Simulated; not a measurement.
# Stack of 1T-PtSeTe under silicene, unshifted in a perpendicular field, part 2 of 4

Wanted: the out-of-plane response of the stack of 1T-PtSeTe under silicene, unshifted. A positive field points along +c.

Plane-wave DFT, PBE-D3(BJ), built-in PAW (the session's first sound run).

So far. Step 2 (Relaxing the slab): The lattice constant a goes from 3.877 to 3.850 Å.

## 3. Single point, field 0

A sawtooth potential applies the field, turning back in the middle of the vacuum. With the dipole correction the typed value is the field outside the slab. The induced dipole is small, so the SCF threshold is tight.

The cell differs from the one that the last finished run ended in (c 35.465 → 24.200 Å).

The input, input.yaml:

```yaml
crystal:
  lattice:
    - [3.8499286648, 0.0, 0.0]
    - [-1.9249643324, 3.3341360265, 0.0]
    - [0.0, 0.0, 24.2001497439]
  atoms:
    - { symbol: Te, position: [0.6666666667, 0.3333333333, 0.3718985252] }
    - { symbol: Pt, position: [0.0, 0.0, 0.4313121038] }
    - { symbol: Se, position: [0.3333333333, 0.6666666667, 0.4846545361] }
    - { symbol: Si, position: [0.6666666667, 0.3333333333, 0.6070039226] }
    - { symbol: Si, position: [0.3333333333, 0.6666666667, 0.6281014748] }
kpoints:
  mp_grid: { grid: [12, 12, 1] }
  band_path:
    path: [[0, 0, 0], [0.5, 0, 0], [0.33333333, 0.33333333, 0], [0, 0, 0]]
    npoints: 16
hamiltonian:
  xc: pbe
  dispersion: d3bj
scf:
  occupations: { method: fermi_dirac, width: 0.05 }
  convergence: { dr2_threshold: 1.0e-10 }
efield:
  axis: 3
  dipole_correction: true
  ramp_position: 0.97
  ramp_width: 0.06
  amplitude: 0
output:
  dos: { projected: true, e_range: [-6, 5] }
  bader: true
  write_potential: true
  write_density: true
  volumetric_format: npy
  elf: true
```

Command:

```
$ dft run input.yaml --threads 4 --pin off --max-ram 6144MiB --backend cpu --events-out ev --progress --plain --runs-dir out
```

Numbers of over 12 decimals in the logs are rounded to 6 here.

Log:

```text
[...]
Crystal: 5 atoms, lattice volume = 310.638 Å³
Basis set: ecut = 420 eV, 6057 PW (Γ)
Bands: 35, of which v1, the nominal top of the filled ones, is band 29 counted from 1 (28 counted from 0)
Symmetry: 6 space group operations
[...]
k-points: 19 of 144 (time reversal used)
[...]
SCF iter   1: F=—  HF=-26245.109233 eV  |F-HF|=—  |Δ(HF+E_count)|=         —  Δρ=2.52e-3  dr2=9.64e-2  ethr=1.77e-3  p=-0.031 e·Å  D=-1.78e-2 V/Å  ΔV_dip=0.43 eV  dr2_dipole=3.67e-2  V_vac-E_F(+/−)=4.88/4.45 eV  ⟨swp⟩=9.7  Hψ=3276  notcnv=0
efield: sawtooth ramp at fractional position 0.9700 (set: `efield.ramp_position`, or a place that a band, a saddle search or an elastic batch's reference lends), width 0.0600; the density the first Hamiltonian is built on has a dipole p = -0.031 e·Å; the dipole correction subtracts the counter field D = -1.78e-2 V/Å, which shifts the + side's vacuum level by +0.43 eV against the − side's; the planar-averaged density in the ramp window peaks in size at 1.2e-5 e/Å³
[...]
SCF iter   2: F=—  HF=-26245.140266 eV  |F-HF|=—  |Δ(HF+E_count)|=   3.10e-2  Δρ=4.18e-3  dr2=3.04e-1  ethr=1.66e-4  p=0.030 e·Å  D=1.74e-2 V/Å  ΔV_dip=-0.42 eV  dr2_dipole=9.82e-2  V_vac-E_F(+/−)=4.53/4.95 eV  ⟨swp⟩=3.4  Hψ=1277  notcnv=0  defer=12
[...]
SCF iter  11: F=-26245.103494 eV  HF=-26245.103494 eV  |F-HF|=7.28e-12  |Δ(HF+E_count)|=   1.49e-9  Δρ=1.03e-7  dr2=4.36e-11  ethr=1.00e-12  p=-0.012 e·Å  D=-6.80e-3 V/Å  ΔV_dip=0.16 eV  dr2_dipole=2.52e-13  V_vac-E_F(+/−)=4.75/4.59 eV  ⟨swp⟩=7.1  Hψ=2444  notcnv=0
SCF 1 converged in 11 iterations: F = -26245.103494 eV  dr2 = 4.36e-11
[...]
NSCF: frozen V_eff on 49 k-points
efield: sawtooth ramp at fractional position 0.9700 (kept from the solve that this one continues, or follows in the run), width 0.0600; the density the first Hamiltonian is built on has a dipole p = -0.012 e·Å; the dipole correction subtracts the counter field D = -6.80e-3 V/Å, which shifts the + side's vacuum level by +0.16 eV against the − side's; the planar-averaged density in the ramp window peaks in size at 1.5e-6 e/Å³
[...]
SCF converged after 11 iterations
Free energy (F): -26245.103494 eV
[...]
Internal energy: -26245.099834 eV  (E = F + TS)
E sigma→0 (E₀):  -26245.101664 eV
Entropy (-TS):   -0.003659 eV (-0.732 meV/atom)
Fermi energy:    0.579679 eV
Dipole field:    D = -0.006805 V/Å  (p = -0.011683 e·Å, saw-weighted, corrected)
Work function:   Φ+ = 4.7530 eV   Φ− = 4.5883 eV
Levels:          The Fermi level and band energies are counted from a zero that moves with the ramp; work functions are not
[...]
--- Band table (eV; the first three rows and the last of 19) ---
  k-point 0: bands = [... 25 lower, -0.4974, -0.0025, 0.3095, 0.3095, 2.6666, 3.0231, 3.0231, 3.6226, ... 2 higher]
  k-point 1: bands = [... 25 lower, -0.6428, -0.0740, 0.2795, 0.3164, 2.4537, 2.8986, 3.0559, 3.7212, ... 2 higher]
  k-point 2: bands = [... 25 lower, -0.9772, -0.2990, 0.1303, 0.4047, 1.5949, 2.6778, 2.8548, 3.8177, ... 2 higher]
  k-point 18: bands = [... 25 lower, -2.0285, -1.1445, -1.0994, 0.4295, 0.5995, 1.6050, 2.3745, 4.3413, ... 2 higher]
--- Bader charges: 5 sites ---
  site symbol  charge [e]  shift [e]
     0     Te      0.2700     0.0009
     1     Pt     -0.1863     0.0026
     2     Se     -0.1434     0.0017
     3     Si      0.0405     0.0027
     4     Si      0.0192     0.0027
  estimated error of the sums over rays = 5.2e-4 e
```

Wall time 29 s (4 threads of Arm Neoverse V1, shared host); peak memory 0.8 GiB; 1.8 min of CPU time.

The column dr2 measures how far the density is from self-consistency, as an energy; F and HF (Harris–Foulkes) agree once it is small.

Numbers from this step:

```
energy at zero smearing            : -26245.1017 eV
dipole along the normal            : -0.01168 e·Å
gap along the path                 : 0.1563 eV
smallest direct gap along the path : 0.1700 eV
step between the vacuum levels     : 0.1647 eV
ionisation energy, upper face      : 4.890 eV
electron affinity, upper face      : 4.733 eV
ionisation energy, lower face      : 4.725 eV
gap, the smaller of path and mesh  : 0.1563 eV
```

Running mean over a fixed 2.5 Å (it still follows the layers) of the planar mean; the ramp of the sawtooth is left out. The electron's electrostatic potential energy less the Fermi level by z:

| z (Å) | electron's electrostatic potential energy less the Fermi level (eV) |
| --- | --- |
| 3 | 4.59 |
| 4 | 4.59 |
| 5 | 4.58 |
| 6 | 4.51 |
| 7 | 3.51 |
| 8 | 1.30 |
| 9 | -3.18 |
| 10 | -6.87 |
| 11 | -7.13 |
| 12 | -2.08 |
| 13 | 0.633 |
| 14 | -3.76 |
| 15 | -6.46 |
| 16 | -2.83 |
| 17 | 3.38 |
| 18 | 4.65 |
| 19 | 4.75 |
| 20 | 4.75 |
| 21 | 4.75 |

The density of states has structure finer than the step of the table below, so its rows give means over 0.2 eV, whole bins alone (the curve runs from -6 to 1.99 eV). Peaks (eV: height): -5.15: 10.4, -4.13: 13.2, -2.83: 14.9, -2.75: 9.55, -0.18: 9.21, 1.00: 9.42, 1.83: 11.0.

Table of density of states by energy, zero at the Fermi level of the run, which the smearing sets inside the gap; means over each step:

```csv
energy (eV),density of states (states/eV a cell)
-5.8,2.25
-5.6,1.78
-5.4,3.96
-5.2,6.31
-5.0,6.54
-4.8,3.55
-4.6,2.65
-4.4,1.99
-4.2,6.04
-4.0,4.67
-3.8,4.04
-3.6,4.03
-3.4,3.46
-3.2,2.73
-3.0,3.08
-2.8,8.48
-2.6,4.88
-2.4,4.11
-2.2,3.95
-2.0,6.15
-1.8,3.00
-1.6,3.81
-1.4,3.30
-1.2,1.76
-1.0,1.44
-0.8,2.17
-0.6,5.12
-0.4,3.53
-0.2,2.77
0.0,0.0197
0.2,0.207
0.4,0.762
0.6,1.62
0.8,1.93
1.0,5.53
1.2,1.65
1.4,2.40
1.6,3.44
1.8,4.71
```

Projected DOS per atom over height of the atomic layer and energy from the Fermi level. Layers: Te Pt Se Si Si from below.

Ten even steps from '_' (0.02 states/eV) to '@' (3.76 states/eV), each cell a mean:
```
--::::....
::....____
::::::____
______....
__________
__________
::..--....
::..::....
..__..____
::::::....
::::::....
::--::::::
..==..::::
__@@__....
__--__....
__**..____
::**::....
..--..____
..--..____
--@@==____
..==..____
......____
```
Columns: height of the atomic layer (Å) from 9 to 15.2 (not evenly spaced); rows upwards: energy from the Fermi level (eV) from -5.96 to 1.96.

The electronic bands at the labelled points (eV, zero at the Fermi level of the run, which the smearing sets inside the gap):

| point | band 26 | band 27 | band 28 | band 29 | band 30 | band 31 | band 32 | band 33 |
| --- | --- | --- | --- | --- | --- | --- | --- | --- |
| Γ | -1.08 | -0.58 | -0.27 | -0.27 | 2.09 | 2.44 | 2.44 | 3.04 |
| halfway | -1.92 | -1.23 | -0.80 | -0.48 | 0.86 | 1.84 | 1.99 | 2.77 |
| M | -2.52 | -2.21 | -2.13 | -0.58 | 0.52 | 1.30 | 1.94 | 2.06 |
| halfway | -2.75 | -1.93 | -1.70 | -0.36 | 0.44 | 1.19 | 1.93 | 3.04 |
| K | -2.61 | -1.72 | -1.68 | -0.15 | 0.02 | 1.03 | 1.79 | 3.76 |
| halfway | -2.22 | -1.41 | -1.26 | -0.28 | 0.98 | 1.35 | 2.51 | 3.54 |
| Γ | -1.08 | -0.58 | -0.27 | -0.27 | 2.09 | 2.44 | 2.44 | 3.04 |

Electrostatic potential energy in the ca plane at fractional y = 0.333, with atoms of Te and Si within 0.2 Å of it. With pseudopotentials it is smooth inside the atoms' cores, unlike the true potential.

Ten even steps from '0' (-21 eV) to '9' (5 eV), each cell a mean:
```
99999998742247888899999986557899999999999999
99999997326514799999999851003789999999999999
99999996279961689999999720000589999999999999
99999996279961689999999720000589999999999999
99999997327723799999999840002689999999999999
99999998631136889999999875446899999999999999
99999999887777778888999998777899999999999999
99999999999887666777899998777789999999999999
99999999999887666767899998776789999999999999
99999999887777777788999998777899999999999999
```
Columns run along c (16.0 Å, from fractional 0.22 to 0.88 of the cell; values clipped at the 3rd and 97th percentile), rows up along a (3.8 Å). Atoms in or near the plane, at fractional coordinates: Te at (0.37, 0.67), Si at (0.61, 0.67).

ELF in the ca plane at fractional y = 0.333, with atoms of Te and Si within 0.2 Å of it. It is the smooth field of the valence electrons, not physical close to the nuclei.

Ten even steps from '0' (0.00) to '9' (0.85), each cell a mean:
```
00000000000001357876556432233210268999875310
00000000000012589974335531110001588767764210
00000000000014699851003431000002797533554210
00000000000014799851003431000002897543554210
00000000000013689964234531000001698667764210
00000000000001368876556532233210379999875310
00000000000000023566554333466531136898875320
00000000000000000012233333677752013566665421
00000000000000000011233333678752013566665421
00000000000000012455554333466631136788875320
```
Columns run along c (16.0 Å, from fractional 0.07 to 0.73 of the cell), rows up along a (3.8 Å). Atoms in or near the plane, at fractional coordinates: Te at (0.37, 0.67), Si at (0.61, 0.67).

Valence density in the ca plane at fractional y = 0.333, with atoms of Te and Si within 0.2 Å of it. It is the smooth field of the valence electrons, not physical close to the nuclei.

Ten steps, logarithmic in the rise over the least value, from '0' (0 e/Å³) to '9' (14 e/Å³), each cell a mean:
```
00000000000000000123333221111100012222210000
00000000000000001236764211000000112222210000
00000000000000001258985310000000122112210000
00000000000000001358996310000000122112210000
00000000000000001246764211000000112222210000
00000000000000000123333221111000012232210000
00000000000000000011222222222110011222210000
00000000000000000001112233332210001122110000
00000000000000000000112333332210001122110000
00000000000000000011222222222110001222210000
```
Columns run along c (16.0 Å, from fractional 0.07 to 0.73 of the cell), rows up along a (3.8 Å). Atoms in or near the plane, at fractional coordinates: Te at (0.37, 0.67), Si at (0.61, 0.67).

The gap is 0.16 eV, with the valence edge 4.89 eV and the conduction edge 4.73 eV under the upper vacuum level. Spin-orbit coupling, left out in this run, matters for the bands of elements this heavy.

## 4. Single point, field 0.1 V/Å

input.yaml: that of step 3 with these lines changed.

```diff
@@ -27,6 +27,4 @@
   ramp_width: 0.06
-  amplitude: 0
+  amplitude: 0.1
 output:
-  dos: { projected: true, e_range: [-6, 5] }
-  bader: true
   write_potential: true
@@ -34,2 +32 @@
   volumetric_format: npy
-  elf: true
```

Log:

```text
[...]
Crystal: 5 atoms, lattice volume = 310.638 Å³
Basis set: ecut = 420 eV, 6057 PW (Γ)
Bands: 35, of which v1, the nominal top of the filled ones, is band 29 counted from 1 (28 counted from 0)
Symmetry: 6 space group operations
[...]
k-points: 19 of 144 (time reversal used)
[...]
k-point 0: bands = [... 25 lower, -0.4837, -0.0076, 0.2996, 0.2996, 2.6822, 3.0113, 3.0113, 3.6422, ... 2 higher]
  k-point 1: bands = [... 25 lower, -0.6289, -0.0872, 0.2695, 0.3129, 2.4428, 2.8868, 3.0713, 3.7473, ... 2 higher]
  k-point 2: bands = [... 25 lower, -0.9631, -0.3170, 0.1203, 0.4009, 1.5841, 2.6660, 2.8704, 3.8569, ... 2 higher]
  k-point 18: bands = [... 25 lower, -2.0383, -1.1574, -1.1067, 0.4409, 0.6068, 1.6030, 2.3667, 4.3535, ... 2 higher]
[key lines of the parts left out:]
SCF converged after 14 iterations
Free energy (F): -26245.105454 eV
Fermi energy:    0.581225 eV
Dipole field:    D = 0.029650 V/Å  (p = 0.050900 e·Å, saw-weighted, corrected)
```

The job ended after 17 s (4 threads; peak memory 0.72 GiB).

The dipole is 0.0509 e·Å, 0.0626 e·Å from its value without field, and the gap 0.166 eV.

## 5. Single point, field -0.1 V/Å

input.yaml: that of step 4 with these lines changed.

```diff
@@ -27,3 +27,3 @@
   ramp_width: 0.06
-  amplitude: 0.1
+  amplitude: -0.1
 output:
```

Log:

```text
[...]
Crystal: 5 atoms, lattice volume = 310.638 Å³
Basis set: ecut = 420 eV, 6057 PW (Γ)
Bands: 35, of which v1, the nominal top of the filled ones, is band 29 counted from 1 (28 counted from 0)
Symmetry: 6 space group operations
[...]
k-points: 19 of 144 (time reversal used)
[...]
k-point 0: bands = [... 25 lower, -0.5126, 0.0013, 0.3180, 0.3180, 2.6494, 3.0337, 3.0337, 3.5815, ... 2 higher]
  k-point 1: bands = [... 25 lower, -0.6582, -0.0621, 0.2881, 0.3187, 2.4631, 2.9092, 3.0389, 3.6820, ... 2 higher]
  k-point 2: bands = [... 25 lower, -0.9927, -0.2824, 0.1391, 0.4072, 1.6043, 2.6883, 2.8377, 3.7717, ... 2 higher]
  k-point 18: bands = [... 25 lower, -2.0199, -1.1329, -1.0935, 0.4166, 0.5904, 1.6062, 2.3811, 4.3269, ... 2 higher]
[key lines of the parts left out:]
SCF converged after 13 iterations
Free energy (F): -26245.107790 eV
Fermi energy:    0.577113 eV
Dipole field:    D = -0.043249 V/Å  (p = -0.074245 e·Å, saw-weighted, corrected)
```

It took 18 s on 4 threads; peak memory 0.72 GiB; 64 s of CPU time.

The dipole is -0.0742 e·Å, -0.0626 e·Å from its value without field, and the gap 0.145 eV.

## 6. Single point, field 0.2 V/Å

input.yaml: that of step 5 with these lines changed.

```diff
@@ -27,3 +27,3 @@
   ramp_width: 0.06
-  amplitude: -0.1
+  amplitude: 0.2
 output:
```

Log:

```text
[...]
Crystal: 5 atoms, lattice volume = 310.638 Å³
Basis set: ecut = 420 eV, 6057 PW (Γ)
Bands: 35, of which v1, the nominal top of the filled ones, is band 29 counted from 1 (28 counted from 0)
Symmetry: 6 space group operations
[...]
k-points: 19 of 144 (time reversal used)
[...]
k-point 0: bands = [... 25 lower, -0.4714, -0.0141, 0.2885, 0.2885, 2.6963, 2.9983, 2.9983, 3.6287, ... 2 higher]
  k-point 1: bands = [... 25 lower, -0.6165, -0.1016, 0.2583, 0.3080, 2.4306, 2.8737, 3.0851, 3.7587, ... 2 higher]
  k-point 2: bands = [... 25 lower, -0.9505, -0.3364, 0.1090, 0.3958, 1.5719, 2.6529, 2.8845, 3.8900, ... 2 higher]
  k-point 18: bands = [... 25 lower, -2.0495, -1.1716, -1.1153, 0.4508, 0.6123, 1.6004, 2.3577, 4.3635, ... 2 higher]
[key lines of the parts left out:]
SCF converged after 13 iterations
Free energy (F): -26245.113675 eV
Fermi energy:    0.581744 eV
Dipole field:    D = 0.066123 V/Å  (p = 0.113514 e·Å, saw-weighted, corrected)
```

Wall time 18 s (4 threads); peak memory 0.72 GiB.

The dipole is 0.114 e·Å, 0.125 e·Å from its value without field, and the gap 0.162 eV.

## 7. Single point, field -0.2 V/Å

input.yaml: that of step 6 with these lines changed.

```diff
@@ -27,3 +27,3 @@
   ramp_width: 0.06
-  amplitude: 0.2
+  amplitude: -0.2
 output:
```

Log:

```text
[...]
Crystal: 5 atoms, lattice volume = 310.638 Å³
Basis set: ecut = 420 eV, 6057 PW (Γ)
Bands: 35, of which v1, the nominal top of the filled ones, is band 29 counted from 1 (28 counted from 0)
Symmetry: 6 space group operations
[...]
k-points: 19 of 144 (time reversal used)
[...]
k-point 0: bands = [... 25 lower, -0.5292, 0.0037, 0.3253, 0.3253, 2.6304, 3.0430, 3.0430, 3.5196, ... 2 higher]
  k-point 1: bands = [... 25 lower, -0.6749, -0.0515, 0.2955, 0.3196, 2.4710, 2.9185, 3.0201, 3.6249, ... 2 higher]
  k-point 2: bands = [... 25 lower, -1.0096, -0.2671, 0.1465, 0.4084, 1.6124, 2.6976, 2.8193, 3.7168, ... 2 higher]
  k-point 18: bands = [... 25 lower, -2.0125, -1.1225, -1.0890, 0.4023, 0.5796, 1.6066, 2.3864, 4.3103, ... 2 higher]
[key lines of the parts left out:]
SCF converged after 13 iterations
Free energy (F): -26245.118344 eV
Fermi energy:    0.573518 eV
Dipole field:    D = -0.079704 V/Å  (p = -0.136828 e·Å, saw-weighted, corrected)
```

It took 18 s on 4 threads; peak memory 0.72 GiB.

The dipole is -0.137 e·Å, -0.125 e·Å from its value without field, and the gap 0.134 eV.

## 8. Single point, field 0.35 V/Å

input.yaml: that of step 7 with these lines changed.

```diff
@@ -27,4 +27,6 @@
   ramp_width: 0.06
-  amplitude: -0.2
+  amplitude: 0.35
 output:
+  dos: { projected: true, e_range: [-6, 5] }
+  bader: true
   write_potential: true
@@ -32 +34,2 @@
   volumetric_format: npy
+  elf: true
```

Log:

```text
[...]
Crystal: 5 atoms, lattice volume = 310.638 Å³
Basis set: ecut = 420 eV, 6057 PW (Γ)
Bands: 35, of which v1, the nominal top of the filled ones, is band 29 counted from 1 (28 counted from 0)
Symmetry: 6 space group operations
[...]
k-points: 19 of 144 (time reversal used)
[...]
k-point 18: bands = [... 25 lower, -2.0685, -1.1952, -1.1307, 0.4628, 0.6172, 1.5950, 2.3418, 4.3741, ... 2 higher]
--- Bader charges: 5 sites ---
  site symbol  charge [e]  shift [e]
     0     Te      0.2411     0.0009
     1     Pt     -0.1845     0.0026
     2     Se     -0.1357     0.0017
     3     Si      0.0503     0.0047
     4     Si      0.0288     0.0047
  estimated error of the sums over rays = 5.0e-4 e
[key lines of the parts left out:]
SCF converged after 13 iterations
Free energy (F): -26245.137757 eV
Fermi energy:    0.580548 eV
Dipole field:    D = 0.120939 V/Å  (p = 0.207616 e·Å, saw-weighted, corrected)
```

Elapsed: 48 s, on 4 threads; peak memory 0.79 GiB.

The dipole is 0.208 e·Å, 0.219 e·Å from its value without field, and the gap 0.154 eV.

## 9. Response, atoms held

This step: plane-wave DFT, PBE-D3(BJ), built-in PAW; response to a field along the normal, atoms held.

The dipoles give the slope, and the difference of two potentials shows where the field is screened.

Numbers from this step:

- equivalent conductor thickness p/(ε₀AE): 8.821 Å
- distance between the outer atoms: 6.200 Å

Table of dipole of the cell by applied field:

```csv
applied field (V/Å),dipole of the cell (e·Å)
-0.200,-0.137
-0.100,-0.0742
0.000,-0.0117
0.100,0.0509
0.200,0.114
0.350,0.208
```

Local field over the applied field, running mean. From the potentials at -0.1 and 0.1 V/Å; running mean over 2.5 Å. The local field over applied field by z:

```csv
z (Å),local field over applied field
4.03,0.998
4.48,0.996
4.93,0.990
5.38,0.976
5.83,0.947
6.27,0.890
6.72,0.791
7.02,0.703
7.47,0.555
7.92,0.399
8.37,0.250
8.81,0.130
9.26,0.0533
9.71,0.0181
10.16,0.00261
10.61,0.00184
11.05,0.0139
11.50,0.0365
11.95,0.0630
12.25,0.0770
12.70,0.0878
13.15,0.0860
13.59,0.0797
14.04,0.0635
14.49,0.0379
14.94,0.0417
15.39,0.109
15.83,0.227
16.28,0.372
16.73,0.536
17.18,0.703
17.48,0.798
17.93,0.897
18.37,0.952
18.82,0.979
19.27,0.991
19.72,0.996
20.17,0.999
```

Electrons, planar mean, per unit field. The induced electron density by z:

```csv
z (Å),induced electron density (e/Å³ per V/Å)
4.5,2.1e-5
5.0,5.8e-5
5.5,1.5e-4
6.0,3.6e-4
6.5,8.4e-4
7.0,0.00177
7.5,0.00297
8.0,0.00280
8.5,0.00112
9.0,8.5e-4
9.5,2.8e-4
10.0,-1.1e-4
10.5,-3.0e-4
11.0,1.0e-4
11.5,-1.7e-4
12.0,-5.9e-4
12.5,-7.4e-4
13.0,-3.9e-5
13.5,9.2e-4
14.0,7.3e-4
14.5,-5.1e-4
15.0,3.2e-4
15.5,-9.3e-5
16.0,-0.00313
16.5,-0.00358
17.0,-0.00227
17.5,-0.00109
18.0,-4.7e-4
18.5,-1.9e-4
19.0,-7.2e-5
19.5,-2.6e-5
20.0,-9.0e-6
```

The smaller of the gaps on the path and on the k-mesh, counted as 0 under 0.03 eV. Table of gap by applied field:

```csv
applied field (V/Å),gap (eV)
-0.200,0.134
-0.100,0.145
0.000,0.156
0.100,0.166
0.200,0.162
0.350,0.154
```

By hand: between -0.1 and 0.1 V/Å the dipole changes by 0.1251 e·Å, a slope of 0.6257 e·Å²/V. A perfect conductor of thickness t has p = ε₀AEt, so t = 180.95 × 0.6257 / 12.836 = 8.82 Å (e/ε₀ = 180.95 V·Å, A in Å²).

The induced dipole is that of a conductor 8.82 Å thick.

[end of part 2 of 4]

[Logs are printed without paths, hosts, clocks, repeated set-up lines and the standing remarks that a program may print on its own settings, such as how far it seeks lower states.]

[Hosts, paths, dates, database ids (printed as entryN), source tags and the programs' standing remarks are cut or masked in the printed files.]

[Maps of the electrostatic potential energy from the program leave out the sawtooth potential of an applied field or a dipole correction, so their vacuum need not be flat; planar profiles and work functions include it.]
